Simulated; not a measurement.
# What other settings do to the phonons of RbH (model cell, started as layered BN type)

Wanted: the effect of changed and faulty phonon settings on RbH (model cell, started as layered BN type).

Calculated with an electronic-structure code; DFT PBEsol, scalar-relativistic, plane waves, PAW; PAW set soft_1.

The structure was built from a prototype and need not be the compound's stable phase.

**1. The structure**

The structure is hexagonal, space group P6_3/mmc (No. 194). Conventional cell: a = 4.955 Å, b = 4.955 Å, c = 5.889 Å, α = 90.00°, β = 90.00°, γ = 120.00°. Rb has 5 H at 2.86 to 2.94 Å nearest. H has 5 Rb at 2.86 to 2.94 Å nearest. Farther neighbours are not listed.

**2. Zone-centre response**

The cell comes from relaxations at this level that are not shown. The zone centre comes first: it holds the modes that light can see, as far as symmetry allows. The response to a homogeneous field gives the Born charges and the dielectric tensor, and its change with displacement the Raman tensors.

File input.yaml:

```yaml
crystal:
  lattice:
    - [4.9551563078, 0.0, 0.0]
    - [-2.4775781539, 4.2912912423, 0.0]
    - [0.0, 0.0, 5.8887922769]
  atoms:
    - { symbol: Rb, position: [0.3333333333, 0.6666666667, 0.25] }
    - { symbol: Rb, position: [0.6666666667, 0.3333333333, 0.75] }
    - { symbol: H, position: [0.6666666667, 0.3333333333, 0.25] }
    - { symbol: H, position: [0.3333333333, 0.6666666667, 0.75] }
kpoints:
  mp_grid: { grid: [6, 6, 4] }
hamiltonian:
  xc: pbesol
  pseudopotentials: { kind: paw, paw: { folder: soft_1 }, xc_functional: pbe }
scf:
  occupations: { method: fixed }
output:
  eigenvalues: true
phonons:
  method: dfpt
  dielectric: true
  rigid_motions: translations
  raman: true
```

On the command line:

```console
> dft run input.yaml --threads 4 --pin off --max-ram 10240MiB --backend cpu --events-out ev --progress --plain --runs-dir out
```

Numbers of over 12 decimals in the logs are rounded to 6 here.

Output:

```text
Engine: dft, x86_64-unknown-linux-gnu
Pseudopotentials: kind: paw
Pseudopotential: Rb, paw, valence charge 9, recommended cutoff 420 eV (normal), soft_1/Rb.paw
Pseudopotential: H, paw, valence charge 1, recommended cutoff 420 eV (normal), soft_1/H.paw
Functional definition: PBEsol
  exchange = pbesol_x
  correlation = pbesol_c
Crystal: 4 atoms, lattice volume = 125.219 Å³
Basis set: ecut = 420 eV, 2449 PW (Γ), exchange–correlation on 72×72×80 points (8 copies of the dense FFT grid, shifted against one another)
Bands: 14, of which v1, the nominal top of the filled ones, is band 10 counted from 1 (9 counted from 0)
Symmetry: 24 space group operations
k-points: 47 of 144 (irreducible under 2 space group operations, time reversal used)
Non-local potential: Rb, projectors of the file, l = 0: 3, l = 1: 2, l = 2: 2
Non-local potential: H, projectors of the file, l = 0: 2, l = 1: 1
PAW form: soft (Blöchl's): semilocal exchange-correlation on the pseudo side does not see the compensation charge
PAW frozen core: Rb, regenerated for the run's functional, and the local potential with it (the file was generated under x = pbe(κ = 0.804, μ = 0.219515), c = pbe(β = 0.066725))
PAW one-centre angular grid: Rb, 110 points (default); XC on 64 Gauss nodes
PAW one-centre angular grid: H, 110 points (default); XC on 64 Gauss nodes
Initial density: superposition of atomic densities (chi_scale 0.1, normalization cell, long waves kept (reshape's long-wave potential 0.00 eV rms))
Initial wavefunctions: pseudopotential atomic-orbital guess
Functional: x = pbesol(κ = 0.804, μ = 0.123457), c = pbesol(β = 0.046)
SCF iter   1: F=—  HF=-6466.862160 eV  |F-HF|=—  |Δ(HF+E_count)|=         —  Δρ=3.71e-2  dr2=3.03e0  ethr=3.10e-3  ⟨swp⟩=5.4  Hψ=3180  notcnv=0  defer=88
preconditioner: auto → Resta (q_TF=auto, 2.010 Å⁻¹)  ε∞=2.2  [insulator: Δε(μ)=4.380 eV  Ē_g=12.274 eV  n_scr=20 (ndim 8)  ℏωp=13.3 eV  f_vac=0.000  ε∞_Penn≈2.2]
SCF iter   2: F=—  HF=-6465.908424 eV  |F-HF|=—  |Δ(HF+E_count)|=   9.54e-1  Δρ=1.22e-2  dr2=5.00e-1  ethr=3.10e-3  ⟨swp⟩=2.0  Hψ=1227  notcnv=0  defer=92
SCF iter   3: F=—  HF=-6465.810032 eV  |F-HF|=—  |Δ(HF+E_count)|=   9.84e-2  Δρ=4.35e-3  dr2=2.65e-2  ethr=2.50e-3  ⟨swp⟩=2.0  Hψ=1216  notcnv=0  defer=92
SCF iter   4: F=—  HF=-6465.833485 eV  |F-HF|=—  |Δ(HF+E_count)|=   2.35e-2  Δρ=6.54e-4  dr2=1.39e-3  ethr=1.32e-4  ⟨swp⟩=3.0  Hψ=941  notcnv=0  defer=92
SCF iter   5: F=—  HF=-6465.836120 eV  |F-HF|=—  |Δ(HF+E_count)|=   2.63e-3  Δρ=1.48e-4  dr2=3.67e-5  ethr=6.97e-6  ⟨swp⟩=4.1  Hψ=1237  notcnv=0  defer=93
SCF iter   6: F=—  HF=-6465.836229 eV  |F-HF|=—  |Δ(HF+E_count)|=   1.10e-4  Δρ=2.87e-5  dr2=1.22e-6  ethr=1.84e-7  ⟨swp⟩=2.7  Hψ=1182  notcnv=0  defer=93
SCF iter   7: F=—  HF=-6465.836228 eV  |F-HF|=—  |Δ(HF+E_count)|=   1.17e-6  Δρ=3.87e-6  dr2=2.01e-8  ethr=6.09e-9  ⟨swp⟩=2.0  Hψ=1128  notcnv=0  defer=57
SCF iter   8: F=—  HF=-6465.836228 eV  |F-HF|=—  |Δ(HF+E_count)|=   1.32e-7  Δρ=9.95e-7  dr2=2.21e-9  ethr=1.00e-10  ⟨swp⟩=2.0  Hψ=1034  notcnv=0  defer=57
SCF iter   9: F=-6465.836228 eV  HF=-6465.836228 eV  |F-HF|=4.55e-11  |Δ(HF+E_count)|=   7.56e-9  Δρ=7.38e-8  dr2=9.59e-12  ethr=1.00e-12  ⟨swp⟩=9.4  Hψ=5527  notcnv=0
SCF 1 converged in 9 iterations: F = -6465.836228 eV  dr2 = 9.59e-12
  greatest PAW one-centre occupation: 0.974 electrons in one spin orbital (limit 2), on the Rb atom at site 1 (counted from 0), in its partial waves of l = 0
DFPT response loops at Γ: preconditioner auto → none (the input reference at scf.mixing.eps_inf says where Resta's filter doesn't serve); β = 0.50; Broyden in place of MSR1
── the response to a field inside a basis, on 8×8×6 k-points: an SCF that follows is theirs, and a resumed run solves both again ──
Bands: 11, of which v1, the nominal top of the filled ones, is band 10 counted from 1 (9 counted from 0)
k-points: 60 of 384 (irreducible under 8 space group operations)
Initial density: handed on by an earlier stage of this run
Initial wavefunctions: pseudopotential atomic-orbital guess (no wavefunctions were taken with the density)
Eigensolver: Dense (60 Hₖ)
SCF iter   1: F=—  HF=-6465.835061 eV  |F-HF|=—  |Δ(HF+E_count)|=         —  Δρ=1.10e-4  dr2=3.18e-6  ethr=1.00e-1
preconditioner: auto → Resta (q_TF=auto, 2.010 Å⁻¹)  ε∞=2.4  [insulator: Δε(μ)=3.201 eV  Ē_g=11.241 eV  n_scr=20 (ndim 8)  ℏωp=13.3 eV  f_vac=0.163  ε∞_Penn≈2.4]
SCF iter   2: F=—  HF=-6465.835064 eV  |F-HF|=—  |Δ(HF+E_count)|=   3.12e-6  Δρ=5.57e-5  dr2=7.91e-7  ethr=1.59e-8
SCF iter   3: F=—  HF=-6465.835066 eV  |F-HF|=—  |Δ(HF+E_count)|=   1.33e-6  Δρ=4.11e-6  dr2=9.37e-9  ethr=3.95e-9
SCF iter   4: F=—  HF=-6465.835066 eV  |F-HF|=—  |Δ(HF+E_count)|=   1.01e-8  Δρ=3.57e-7  dr2=1.55e-10  ethr=4.68e-11
SCF iter   5: F=-6465.835066 eV  HF=-6465.835066 eV  |F-HF|=2.91e-11  |Δ(HF+E_count)|=  2.86e-10  Δρ=8.09e-8  dr2=1.25e-11  ethr=1.00e-12
SCF 1 converged in 5 iterations: F = -6465.835066 eV  dr2 = 1.25e-11
DFPT response loops at Γ: mixed as the last ones told, above
DFPT response loops at Γ: mixed as the last ones told, above
SCF converged after 9 iterations
Free energy (F): -6465.836228 eV
Harris-Foulkes:  -6465.836228 eV  (|F-HF|=4.55e-11)
Internal energy: -6465.836228 eV  (E = F + TS)
E sigma→0 (E₀):  -6465.836228 eV
Fermi energy:    1.400555 eV
--- Per-component energies (eV) ---
  E_band       = -199.470965
  E_kinetic    = 387.014341
  E_local      = -1270.940222  (includes V_loc(G=0)·N_el)
  E_nonlocal   = 379.417092
  E_hartree    = 334.210138
  E_xc         = -262.651473
  E_vxc        = -279.423065  (∫ρ·V_xc dr)
  E_paw        = -5148.009319  (= ΣΔE_a)
  E_vpaw       = -83.957689  (= ΣTr[D̂ρ^β])
  E_aug_tail   = -0.001689  (compensation charges beyond the density's cutoff)
  E_ewald      = -885.122438
  E_core_change = 0.247343  (= ΣΔE_core)
  E_smearing   = -0.000000  (= −TS)
  E_closure    = 0.000000  (closes the sum)
  Σ components = -6465.836228   (vs F -6465.836228, Δ=0.00e0)
--- Band table (eV; the first three rows and the last of 47) ---
  k-point 0: bands = [... 6 lower, -8.6125, -8.4909, -0.2457, 0.8567, 6.4309, 6.9736, 6.9736, 7.0325]
  k-point 1: bands = [... 6 lower, -8.6356, -8.5779, 0.0593, 0.8921, 6.4018, 6.4575, 6.7618, 6.7618]
  k-point 2: bands = [... 6 lower, -8.6913, -8.6913, 0.6541, 0.6541, 6.1559, 6.1559, 6.8052, 6.8052]
  k-point 46: bands = [... 6 lower, -8.6461, -8.5580, 0.9561, 1.2354, 4.7402, 5.4916, 6.7203, 6.8261]
--- Phonons (Γ-DFPT): 4 representative perturbations + reference, on 47 of 144 k-points (Σ response iterations 12) ---
  k mesh reduced under 2 symmetry operations, with k and −k counted as one. Each operation leaves every solved perturbation unchanged. A smaller set is not considered because the run solves the response to a homogeneous field
  ASR residual: 1.346e-4 → 0.000e0 eV/Å²; symmetrization residual: 3.182e-7 eV/Å²
  ASR residual per site (eV/Å²): 1.35e-4 1.35e-4 2.36e-5 2.36e-5
  Γ frequencies (cm⁻¹): 0.00 0.00 0.00 54.73 54.73 86.40 440.92 513.04 513.04 524.05 524.05 568.14
  ε∞ (high-frequency dielectric tensor):
        2.501319     0.000000    -0.000000
        0.000000     2.501319     0.000000
       -0.000000     0.000000     2.610048
  ε⁰ (static dielectric tensor: ions relaxed, cell fixed):
        5.032495    -0.000000     0.000000
       -0.000000     5.032495     0.000000
        0.000000     0.000000     6.922858
  ε⁰ − ε∞ (ionic part):
        2.531176    -0.000000     0.000000
       -0.000000     2.531176     0.000000
        0.000000     0.000000     4.312810
  softest optical mode at Γ: 54.73 cm⁻¹; the repairs (sum rule, projections) moved no ω² at Γ by more than (2.72 cm⁻¹)²
  Born effective charges Z* (e; rows j = field, columns β = displacement):
    site 0:
         0.91897   -0.00000    0.00000
         0.00000    0.91897    0.00000
         0.00000    0.00000    1.03093
    site 1:
         0.91897    0.00000    0.00000
         0.00000    0.91897    0.00000
         0.00000    0.00000    1.03093
    site 2:
        -0.91897    0.00000   -0.00000
        -0.00000   -0.91897   -0.00000
        -0.00000   -0.00000   -1.03093
    site 3:
        -0.91897    0.00000   -0.00000
        -0.00000   -0.91897   -0.00000
        -0.00000   -0.00000   -1.03093
  Z* charge neutrality: 2.069e-3 e pre-enforcement
  solved inside a basis spanned on kpoints, on 8×8×6 k-points: ε∞ is read to err by 5.3e-3, Z* by 1.0e-2 e (field_mesh: kpoints solves on kpoints); Z* is corrected for what the basis lacks
  Raman tensors (in the event stream and the table raman_tensors.tsv): an entry may err by 8.3e-3 Å², one of the second-order susceptibility by 1.1e-20 pm/V (basis, points and sum rule); their sum over the sites missed zero by 6.661e-16 Å² ahead of its enforcement
  optical modes at Γ without the LO–TO term, one row a degenerate level:
      ω (cm⁻¹)  modes    IR ((D/Å)²/amu)  static Raman (Å⁴/amu)  depolarisation
         54.73      2             0.0000                 0.3496           0.750
         86.40      1             0.0000                 0.0000               —
        440.92      1            49.2249                 0.0000               —
        513.04      2            78.2278                 0.0000               —
        524.05      2             0.0000                59.9784           0.750
        568.14      1             0.0000                 0.0000               —
  optical modes at Γ + LO–TO along q̂ = [1.0000, 0.0000, 0.0000]:
      ω (cm⁻¹)  modes    IR ((D/Å)²/amu)  static Raman (Å⁴/amu)  depolarisation
         54.73      2             0.0000                 0.3496           0.750
         86.40      1             0.0000                 0.0000               —
        440.92      1            49.2249                 0.0000               —
        513.04      1            39.1139                 0.0000               —
        524.05      2             0.0000                59.9784           0.750
        568.14      1             0.0000                 0.0000               —
        727.71      1            39.1139                 0.0000               —
  optical modes at Γ + LO–TO along q̂ = [0.0000, 1.0000, 0.0000]:
      ω (cm⁻¹)  modes    IR ((D/Å)²/amu)  static Raman (Å⁴/amu)  depolarisation
         54.73      2             0.0000                 0.3496           0.750
         86.40      1             0.0000                 0.0000               —
        440.92      1            49.2249                 0.0000               —
        513.04      1            39.1139                 0.0000               —
        524.05      2             0.0000                59.9784           0.750
        568.14      1             0.0000                 0.0000               —
        727.71      1            39.1139                 0.0000               —
  optical modes at Γ + LO–TO along q̂ = [0.0000, 0.0000, 1.0000]:
      ω (cm⁻¹)  modes    IR ((D/Å)²/amu)  static Raman (Å⁴/amu)  depolarisation
         54.73      2             0.0000                 0.3496           0.750
         86.40      1             0.0000                 0.0000               —
        513.04      2            78.2278                 0.0000               —
        524.05      2             0.0000                59.9784           0.750
        568.14      1             0.0000                 0.0000               —
        718.08      1            49.2249                 0.0000               —
```

The job ended after 60 s (4 threads of Intel Xeon Platinum 8488C (Sapphire Rapids), shared host; peak memory 1.1 GiB).

Reading the cycles: dr2 is the Hartree energy of the density residual (eV), the measure of convergence; HF is the Harris–Foulkes estimate of the energy, which meets the free energy F at convergence.

Numbers from this step:

| Item | Value |
| --- | --- |
| gap on the k-mesh | 3.152 eV |
| volume per atom | 31.30 Å³ |
| sum-rule residual before enforcement | 1.35e-4 eV/Å² |
| miss of the charge sum rule | 0.002069 e |
| estimated error of the dielectric tensor | 0.005263 |
| estimated error of the Born charges | 0.01039 e |
| point group | 6/mmm |
| highest optical mode at the zone centre (no LO-TO term) | 568.1 cm⁻¹ |
| lowest optical zone-centre mode | 54.73 cm⁻¹ |
| mean high-frequency dielectric constant | 2.538 |
| largest Born charge (third of the trace) | 0.9563 e |
| mean static dielectric constant | 5.663 |
| top of the zone-centre spectrum with the field | 727.7 cm⁻¹ |

Without the LO-TO term. Patterns of degenerate modes are one choice out of their space. The modes at Γ (shares of kinetic energy by element, %):

| mode | frequency (cm⁻¹) | symmetry | Rb % | H % |
| --- | --- | --- | --- | --- |
| 1 | 0.0 | acoustic | 99 | 1 |
| 2 | 0.0 | acoustic | 99 | 1 |
| 3 | 0.0 | acoustic | 99 | 1 |
| 4 | 54.7 | E2g | 99 | 1 |
| 5 | 54.7 | E2g | 99 | 1 |
| 6 | 86.4 | B1g | 100 | 0 |
| 7 | 440.9 | A2u | 1 | 99 |
| 8 | 513.0 | E1u | 1 | 99 |
| 9 | 513.0 | E1u | 1 | 99 |
| 10 | 524.0 | E2g | 1 | 99 |
| 11 | 524.0 | E2g | 1 | 99 |
| 12 | 568.1 | B1g | 0 | 100 |

Displacements in mode 5 (54.7 cm⁻¹), the largest set to 1:
```
Rb1 -0.09  1.00  0.00
Rb2  0.09 -1.00  0.00
H3  -0.06  0.67  0.00
H4   0.06 -0.67  0.00
```

Displacements in mode 6 (86.4 cm⁻¹), the largest set to 1:
```
Rb1  0.00  0.00 -1.00
Rb2  0.00  0.00  1.00
H3   0.00  0.00  0.13
H4   0.00  0.00 -0.13
```

Before it was imposed, the acoustic sum rule was missed by 1.3e-4 eV/Å² and the charge sum rule by 0.0021 e. Small misses are needed for a sound result but don't prove that mesh and cutoff are converged. The lowest optical mode is real, 54.7 cm⁻¹.

(Continued in part 2 of 3.)

[Logs are printed without paths, hosts, clocks, repeated set-up lines and the standing remarks that a program may print on its own settings, such as how far it seeks lower states.]

[Hosts, paths, dates, database ids (printed as entryN), source tags and the programs' standing remarks are cut or masked in the printed files.]
